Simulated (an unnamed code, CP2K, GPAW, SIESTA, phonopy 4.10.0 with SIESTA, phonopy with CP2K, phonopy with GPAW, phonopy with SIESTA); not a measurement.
# TiO2 (P-3m1): zone-centre modes from displaced atoms, part 3 of 4

Wanted: relaxed cell and Γ modes of TiO2 (P-3m1), from more than one program.

unnamed code; DFT LDA, scalar-relativistic, plane waves, PAW (first level; the others are named where they enter).

So far, highest optical zone-centre mode (no LO-TO term) (cm⁻¹): step 6 (linear response in the unnamed code, LDA) 647; step 9 (from forces to phonons, SIESTA LDA DZP) 648.

## 11. Atoms to rest in the given cell, SIESTA LDA TZP

The cell is kept, and the atoms are brought to rest at this level, so that the force constants belong to its own geometry. Strictly confined atomic orbitals (TZP) keep the basis small; forces then carry an error of the basis and a ripple from the real-space grid.

This step: DFT LDA, numerical atomic orbitals (TZP), PseudoDojo norm-conserving pseudopotentials converted to PSML (SIESTA 5.4.2).

File relax.py:

```python
import os
import numpy as np
from ase.io import read, write
from ase.units import Rydberg
from ase.calculators.siesta import Siesta
from ase.calculators.siesta.parameters import Species
from ase.constraints import FixSymmetry
from ase.optimize import BFGS

def calculator(label):
    return Siesta(label='siesta', directory=label, command='mpirun -n 2 siesta < PREFIX.fdf > PREFIX.out', xc='PW92', basis_set='TZP',
                  energy_shift=0.02 * Rydberg, mesh_cutoff=300 * Rydberg, spin='non-polarized', pseudo_path=os.path.abspath('pseudo'), symlink_pseudos=True,
                  species=[Species(symbol=e, basis_set='TZP', pseudopotential=e + '.psml') for e in ['Ti', 'O']],
                  fdf_arguments={'kgrid.MonkhorstPack': ['9 0 0 0.0', '0 9 0 0.0', '0 0 1 0.0'], 'SCF.DM.Tolerance': 1e-6, 'MaxSCFIterations': 200, 'SCF.MustConverge': True,
                                 'ElectronicTemperature': '0.01 eV', 'SCF.Mixer.Weight': 0.2, 'SCF.Mixer.History': 8, 'Diag.ParallelOverK': True})

atoms = read('POSCAR')
atoms.set_constraint(FixSymmetry(atoms, symprec=1e-3))
atoms.calc = calculator('relax')
opt = BFGS(atoms, trajectory='relax.traj')
if not opt.run(fmax=0.002, steps=80):
    raise RuntimeError('relaxation not converged')
print('cell', atoms.cell.cellpar().round(4), 'volume per atom', round(atoms.get_volume() / len(atoms), 4))
```

File POSCAR:

```
Ti O 
 1.0000000000000000
     2.9343845034417821   -0.0000000000288669   -0.0000000000000000
    -1.4671922516958920    2.5412515244664022    0.0000000000000000
    -0.0000000000000000    0.0000000000000000   28.3079999999999998
 Ti  O  
   1   2
Direct
 -0.0000000000000000  0.0000000000000000  0.3532570298000000
  0.3333333333333334  0.6666666666666667  0.3868583280483566
  0.6666666666666666  0.3333333333333334  0.3196557315516434
```

The run is started by

```console
$ python relax.py
```

What it wrote:

```text
[clock times left out]
Step          Energy          fmax
BFGS:    0    -2515.447584        0.253913
BFGS:    1    -2515.449144        0.175226
BFGS:    2    -2515.450539        0.004744
BFGS:    3    -2515.450541        0.000126
cell [  2.9344   2.9344  28.308   90.      90.     120.    ] volume per atom 70.3643
```

Step by step:

| step | energy less that of the first step (eV) | largest force (eV/Å) |
| --- | --- | --- |
| 1 | 0.0000 | 0.2539 |
| 2 | -0.0016 | 0.1752 |
| 3 | -0.0030 | 0.0047 |
| 4 | -0.0030 | 0.0001 |

The atoms that moved most (Å):

| atom | dx | dy | dz | length |
| --- | --- | --- | --- | --- |
| O3 | 0.000 | 0.000 | 0.011 | 0.011 |
| O2 | 0.000 | 0.000 | -0.011 | 0.011 |

Final coordinates:

```xyz
3
Lattice="2.9344 0.0000 0.0000 -1.4672 2.5413 0.0000 0.0000 0.0000 28.3080" Properties=species:S:1:pos:R:3
Ti    0.0000    0.0000   10.0000
O     0.0000    1.6942   10.9397
O     1.4672    0.8471    9.0603
```

The free energy falls by 1.0 meV an atom, and the optimiser's largest gradient ends at 1.3e-4 eV/Å.

## 12. Displaced cells, SIESTA LDA TZP

In this tall cell the chosen directions point almost along c, so the in-plane shifts are only some thousandths of an Å and the in-plane and shear modes carry more noise.

File forces.py:

```python
import os
import numpy as np
from ase.io import read, write
from ase.units import Rydberg
from ase.calculators.siesta import Siesta
from ase.calculators.siesta.parameters import Species
from glob import glob

def calculator(label):
    return Siesta(label='siesta', directory=label, command='mpirun -n 2 siesta < PREFIX.fdf > PREFIX.out', xc='PW92', basis_set='TZP',
                  energy_shift=0.02 * Rydberg, mesh_cutoff=300 * Rydberg, spin='non-polarized', pseudo_path=os.path.abspath('pseudo'), symlink_pseudos=True,
                  species=[Species(symbol=e, basis_set='TZP', pseudopotential=e + '.psml') for e in ['Ti', 'O']],
                  fdf_arguments={'kgrid.MonkhorstPack': ['9 0 0 0.0', '0 9 0 0.0', '0 0 1 0.0'], 'SCF.DM.Tolerance': 1e-6, 'MaxSCFIterations': 200, 'SCF.MustConverge': True,
                                 'ElectronicTemperature': '0.01 eV', 'SCF.Mixer.Weight': 0.2, 'SCF.Mixer.History': 8, 'Diag.ParallelOverK': True})

forces = []
for name in sorted(glob('POSCAR-*')):
    atoms = read(name, format='vasp')
    atoms.calc = calculator(name.replace('POSCAR', 'disp'))
    forces.append(atoms.get_forces())
    print(name, 'energy', round(atoms.get_potential_energy(), 6), 'eV  largest force', round(float(abs(forces[-1]).max()), 5), 'eV/A', flush=True)
np.save('forces.npy', np.array(forces))
```

File POSCAR:

```
Ti O 
 1.0000000000000000
     2.9343844876035412    0.0000000000000000    0.0000000000000000
    -1.4671922688017704    2.5412514963018937    0.0000000000000000
     0.0000000000000000    0.0000000000000000   28.3079999999999998
 Ti  O  
   1   2
Direct
  0.0000000000000000  0.0000000000000000  0.3532570000000001
  0.3333333333333334  0.6666666666666666  0.3864523500000000
  0.6666666666666667  0.3333333333333333  0.3200616500000001
```

File displace.py:

```python
import phonopy
from phonopy.interface.calculator import read_crystal_structure, write_supercells_with_displacements

cell, info = read_crystal_structure('POSCAR', interface_mode='vasp')
ph = phonopy.Phonopy(cell, supercell_matrix=[1, 1, 1], primitive_matrix='P')
ph.generate_displacements(distance=0.02)
write_supercells_with_displacements('vasp', ph.supercell, ph.supercells_with_displacements)
ph.save('phonopy_disp.yaml')
print(len(ph.supercells_with_displacements), 'displaced supercells of', len(ph.supercell), 'atoms')
```

The run is started by

```console
$ python displace.py
$ python forces.py
```

What it wrote:

```text
POSCAR-001 energy -2515.444639 eV  largest force 0.59428 eV/A
POSCAR-002 energy -2515.446815 eV  largest force 0.37784 eV/A
POSCAR-003 energy -2515.446797 eV  largest force 0.36945 eV/A
```

The largest force components lie between 0.37 and 0.59 eV/Å.

## 13. Force constants by phonopy, SIESTA LDA TZP

File phonons.py:

```python
import numpy as np
import phonopy

ph = phonopy.load('phonopy_disp.yaml', produce_fc=False, is_nac=False)
f = np.load('forces.npy')
ph.forces = f - f.mean(axis=1, keepdims=True)
ph.produce_force_constants()
ph.symmetrize_force_constants()
ph.run_qpoints([[0, 0, 0]])
print('THz', np.round(ph.qpoints.frequencies[0], 3))
ph.set_irreps([0, 0, 0], degeneracy_tolerance=0.05)
ph.show_irreps()
```

The run is started by

```console
$ python phonons.py
```

What it wrote:

```text
THz [-0.    -0.     0.     5.839  5.839 15.832 15.832 18.573 19.556]

-------------------------------
  Irreducible representations
-------------------------------
q-point: [0. 0. 0.]
Point group: -3m
Point group at q-point: -3m

Original rotation matrices:

     1         2         3         4         5         6
 --------  --------  --------  --------  --------  --------
  1  0  0  -1  0  0   0 -1  0   0  1  0  -1  1  0   1 -1  0
  0  1  0   0 -1  0   1 -1  0  -1  1  0  -1  0  0   1  0  0
  0  0  1   0  0 -1   0  0  1   0  0 -1   0  0  1   0  0 -1

     7         8         9        10        11        12
 --------  --------  --------  --------  --------  --------
  0  1  0   0 -1  0   1 -1  0  -1  1  0  -1  0  0   1  0  0
  1  0  0  -1  0  0   0 -1  0   0  1  0  -1  1  0   1 -1  0
  0  0 -1   0  0  1   0  0 -1   0  0  1   0  0 -1   0  0  1

Transformation matrix:

 1.000  0.000  0.000
 0.000  1.000  0.000
 0.000  0.000  1.000

Rotation matrices after transformation matrix:

     E         i        C3        S6        C3        S6
 --------  --------  --------  --------  --------  --------
  1  0  0  -1  0  0   0 -1  0   0  1  0  -1  1  0   1 -1  0
  0  1  0   0 -1  0   1 -1  0  -1  1  0  -1  0  0   1  0  0
  0  0  1   0  0 -1   0  0  1   0  0 -1   0  0  1   0  0 -1

    C2'       sgd       C2'       sgd       C2'       sgd
 --------  --------  --------  --------  --------  --------
  0  1  0   0 -1  0   1 -1  0  -1  1  0  -1  0  0   1  0  0
  1  0  0  -1  0  0   0 -1  0   0  1  0  -1  1  0   1 -1  0
  0  0 -1   0  0  1   0  0 -1   0  0  1   0  0 -1   0  0  1

Character table:

  1 (  -0.000): Not found. Try adjusting tolerance value in IRREPS.
    ( 3,   0.0) ( 3, 180.0) ( 0,   0.0) ( 0,   0.0) ( 0,   0.0) ( 0,   0.0)
    ( 1, 180.0) ( 1,   0.0) ( 1, 180.0) ( 1,   0.0) ( 1, 180.0) ( 1,   0.0)

  4 (   5.839): Eu
    ( 2,   0.0) ( 2, 180.0) ( 1, 180.0) ( 1,   0.0) ( 1, 180.0) ( 1,   0.0)
    ( 0,   0.0) ( 0,   0.0) ( 0,   0.0) ( 0,   0.0) ( 0,   0.0) ( 0,   0.0)

  6 (  15.832): Eg
    ( 2,   0.0) ( 2,   0.0) ( 1, 180.0) ( 1, 180.0) ( 1, 180.0) ( 1, 180.0)
    ( 0,   0.0) ( 0,   0.0) ( 0,   0.0) ( 0,   0.0) ( 0,   0.0) ( 0,   0.0)

  8 (  18.573): A1g
    ( 1,   0.0) ( 1,   0.0) ( 1,   0.0) ( 1,   0.0) ( 1,   0.0) ( 1,   0.0)
    ( 1,   0.0) ( 1,   0.0) ( 1,   0.0) ( 1,   0.0) ( 1,   0.0) ( 1,   0.0)

  9 (  19.556): A2u
    ( 1,   0.0) ( 1, 180.0) ( 1,   0.0) ( 1, 180.0) ( 1,   0.0) ( 1, 180.0)
    ( 1, 180.0) ( 1,   0.0) ( 1, 180.0) ( 1,   0.0) ( 1, 180.0) ( 1,   0.0)
```

Numbers from this step:

```
highest optical zone-centre mode (no LO-TO term) : 652.3 cm⁻¹
lowest optical zone-centre mode                  : 194.8 cm⁻¹
```

No LO-TO term; unit eigenvectors of the mass-weighted matrix. Modes at Γ, with each element's share of the kinetic energy:

| mode | frequency (cm⁻¹) | Ti % | O % |
| --- | --- | --- | --- |
| 1 | 0.0 | 60 | 40 |
| 2 | 0.0 | 60 | 40 |
| 3 | 0.0 | 60 | 40 |
| 4 | 194.8 | 40 | 60 |
| 5 | 194.8 | 40 | 60 |
| 6 | 528.1 | 0 | 100 |
| 7 | 528.1 | 0 | 100 |
| 8 | 619.5 | 0 | 100 |
| 9 | 652.3 | 40 | 60 |

The highest optical mode goes from 647 cm⁻¹ in the first level to 652 cm⁻¹ in the same cell.

## 14. Side by side: unnamed-code LDA and SIESTA LDA TZP

Modes are paired by rank here, not by symmetry.

The SIESTA run has an energy shift of 0.02 Ry.

Numbers from this step:

- root-mean-square difference: 10.77 cm⁻¹
- largest difference: 15.74 cm⁻¹

Mode numbers are those of the first run; the acoustic modes at Γ are left out. Frequencies side by side, by row:

| q (reciprocal lattice) | mode | unnamed-code LDA (cm⁻¹) | SIESTA LDA TZP (cm⁻¹) |
| --- | --- | --- | --- |
| 0 0 0 | 4 | 200.1 | 194.8 |
| 0 0 0 | 5 | 200.1 | 194.8 |
| 0 0 0 | 6 | 514.6 | 528.1 |
| 0 0 0 | 7 | 514.6 | 528.1 |
| 0 0 0 | 8 | 603.8 | 619.5 |
| 0 0 0 | 9 | 647 | 652.3 |

The largest difference on the solved modes is 15.7 cm⁻¹, 2.4 % of the first level's highest frequency, between 604 and 620 cm⁻¹ as paired by rank.

## 15. Atoms to rest in the given cell, CP2K GFN1-xTB

The cell is kept, and the atoms are brought to rest at this level, so that the force constants belong to its own geometry. Extended tight binding keeps a minimal basis and fitted matrix elements, to save cost against DFT; its parameters were fitted to molecules.

This step: GFN1-xTB tight binding, periodic (CP2K 2026.2).

File relax.py:

```python
import os
import numpy as np
from ase.io import read, write
from ase.calculators.cp2k import CP2K
from ase.constraints import FixSymmetry
from ase.optimize import BFGS

INP = '''&FORCE_EVAL
 &DFT
  &QS
   METHOD xTB
   EPS_DEFAULT 1E-12
   &XTB
    GFN_TYPE 1
    DO_EWALD T
    CHECK_ATOMIC_CHARGES F
   &END
  &END
  &POISSON
   &EWALD
    EWALD_TYPE SPME
    ALPHA 1.0
    GMAX 75
   &END
  &END
  &KPOINTS
   SCHEME MONKHORST-PACK 9 9 1
   GAMMA_CENTERED T
  &END
  &SCF
   EPS_SCF 1E-6
   SCF_GUESS ATOMIC
   ADDED_MOS 8
   &DIAGONALIZATION
   &END
   &MIXING
    METHOD BROYDEN_MIXING
    ALPHA 0.2
    NBUFFER 10
   &END
   &SMEAR
    METHOD FERMI_DIRAC
    ELECTRONIC_TEMPERATURE 300
   &END
  &END
 &END
&END'''

def calculator(label):
    return CP2K(command='mpirun -n 2 cp2k.psmp -s', label=label, xc=None, basis_set=None, basis_set_file=None, potential_file=None,
                pseudo_potential=None, cutoff=None, max_scf=200, poisson_solver=None, stress_tensor=False, print_level='MEDIUM', inp=INP)

atoms = read('POSCAR')
atoms.set_constraint(FixSymmetry(atoms, symprec=1e-3))
atoms.calc = calculator('relax')
opt = BFGS(atoms, trajectory='relax.traj')
if not opt.run(fmax=0.002, steps=80):
    raise RuntimeError('relaxation not converged')
print('cell', atoms.cell.cellpar().round(4), 'volume per atom', round(atoms.get_volume() / len(atoms), 4))
```

File POSCAR:

```
Ti O 
 1.0000000000000000
     2.9343845034417821   -0.0000000000288669   -0.0000000000000000
    -1.4671922516958920    2.5412515244664022    0.0000000000000000
    -0.0000000000000000    0.0000000000000000   28.3079999999999998
 Ti  O  
   1   2
Direct
 -0.0000000000000000  0.0000000000000000  0.3532570298000000
  0.3333333333333334  0.6666666666666667  0.3868583280483566
  0.6666666666666666  0.3333333333333334  0.3196557315516434
```

The run is started by

```console
$ python relax.py
```

What it wrote:

```text
[clock times left out]
Step          Energy          fmax
BFGS:    0     -292.330100        0.156782
BFGS:    1     -292.330718        0.119335
BFGS:    2     -292.331561        0.001272
cell [  2.9344   2.9344  28.308   90.      90.     120.    ] volume per atom 70.3643
```

Step by step:

| step | energy less that of the first step (eV) | largest force (eV/Å) |
| --- | --- | --- |
| 1 | 0.0000 | 0.1568 |
| 2 | -0.0006 | 0.1193 |
| 3 | -0.0015 | 0.0013 |

Final coordinates:

```cif
data_structure
_symmetry_space_group_name_H-M 'P 1'
_symmetry_Int_Tables_number 1
_cell_length_a 2.9344
_cell_length_b 2.9344
_cell_length_c 28.3080
_cell_angle_alpha 90.000
_cell_angle_beta 90.000
_cell_angle_gamma 120.000
_cell_volume 211.09
loop_
_atom_site_label
_atom_site_type_symbol
_atom_site_fract_x
_atom_site_fract_y
_atom_site_fract_z
_atom_site_occupancy
Ti1 Ti 0.00000 0.00000 0.35326 1
O2 O 0.33333 0.66667 0.38653 1
O3 O 0.66667 0.33333 0.31999 1
```

The free energy falls by 0.5 meV an atom, and the optimiser's largest gradient ends at 0.001 eV/Å.

(Part 3 of 4 ends here.)

[Host names and launcher messages were left out of these logs when they were recorded.]

[Logs are printed without paths, hosts, clocks, repeated set-up lines and the standing remarks that a program may print on its own settings, such as how far it seeks lower states.]

[Hosts, paths, dates, database ids (printed as entryN), source tags and the programs' standing remarks are cut or masked in the printed files.]
